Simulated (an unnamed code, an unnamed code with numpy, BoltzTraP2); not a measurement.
# KRbBr2 (invented, alpha-NaFeO2 type): pressure against V/V0, fitted and tested on a withheld row

System: KRbBr2 (invented, alpha-NaFeO2 type), 1 K, 1 Rb and 2 Br in the cell, space group R-3m. Cell as run: a = 8.412, b = 8.412, c = 8.412 Å, angles 33.5, 33.5, 33.5°, 4 atoms. From the study “KRbBr2 (invented, alpha-NaFeO2 type): band edges against volume”.

Method: DFT PBE, scalar-relativistic, plane waves, PAW (unnamed code). Settings shared by all rows: cutoff 420 eV, 6×6×6 k-mesh. A parabola through the 4 points from -0.6 to 0.4 GPa with the conduction minimum at Γ gives a gap of 4.23 eV and a slope of 192 meV/GPa at zero pressure. Semilocal functionals usually give gaps that are too small, and light masses that are too light along with them. Spin–orbit coupling is left out, which can shift and split bands of the heavier elements. The structure was built on a prototype and is not known to exist; its stability against other structures was not tested.

Computed values, one withheld:

```
V/V0  pressure (GPa)
0.85            3.04
 0.9            1.72
0.94            0.91
0.97               ?
   1            0.00
1.03           -0.35
1.06           -0.64
```

**Question.** Fit the rows given and predict the pressure at V/V0 = 0.97.

**Law.** The bulk modulus is B = −dP/d ln V, and it changes with volume, so the pressure is fitted as a parabola in u = ln(V/0.97). In symbols, P = c0 + c1 u + c2 u², with pressure in GPa.

**Fit.** Least squares on 6 rows gives c0 = 0.40617, c1 = -14.9603 and c2 = 37.2609.

```
V/V0          u  computed     fit  computed − fit
0.85   -0.13206      3.04   3.032           0.008
 0.9  -0.074901      1.72   1.736          -0.016
0.94  -0.031416      0.91   0.913          -0.003
   1   0.030459      0.00  -0.015           0.015
1.03   0.060018     -0.35  -0.357           0.007
1.06   0.088728     -0.64  -0.628          -0.012
```

At V = 0.97, where u = 0, the slope gives B = −dP/d ln V = 15 GPa. The fit crosses zero pressure at u = 0.0293, V = 0.9988.

**Prediction.** At V/V0 = 0.97, u = 0, so the law predicts 0.406 GPa. The computed value is 0.41 GPa, within one unit of its last digit of the prediction. The row lies between fitted rows, so this is an interpolation. The miss is of the size of the rounding of the printed values.

Measured cost of this study's runs, whether or not they are used above (PBE, KRbBr2, 4 atoms), all on 4 threads of Arm Neoverse N1, shared host:

| program | run | k-mesh | cutoff | dense mesh | runs | wall time |
| --- | --- | --- | --- | --- | --- | --- |
| unnamed code | SCF | 6×6×6 | 420 eV | – | 1 | 3.7 s |
| unnamed code | cell relaxation | 6×6×6 | 420 eV | – | 8 | 16 to 24 s each |
| unnamed code | SCF, dense-mesh levels and bands, from a saved state | 6×6×6 | 420 eV | 12×12×12 | 7 | 19 to 23 s each |
| unnamed code | SCF and states at listed k-points, from a saved state | 6×6×6 | 420 eV | – | 7 | 13 to 20 s each |
| BoltzTraP2 | BoltzTraP2 interpolation and integration | – | – | 12×12×12 | 6 | 8.9 to 9.7 s each |

[Launcher and loader lines and one remark on files are left out of these logs.]

[Logs are printed without paths, hosts, clocks, repeated set-up lines and the standing remarks that a program may print on its own settings, such as how far it seeks lower states.]

[Hosts, paths, dates, database ids (printed as entryN), source tags and the programs' standing remarks are cut or masked in the printed files.]
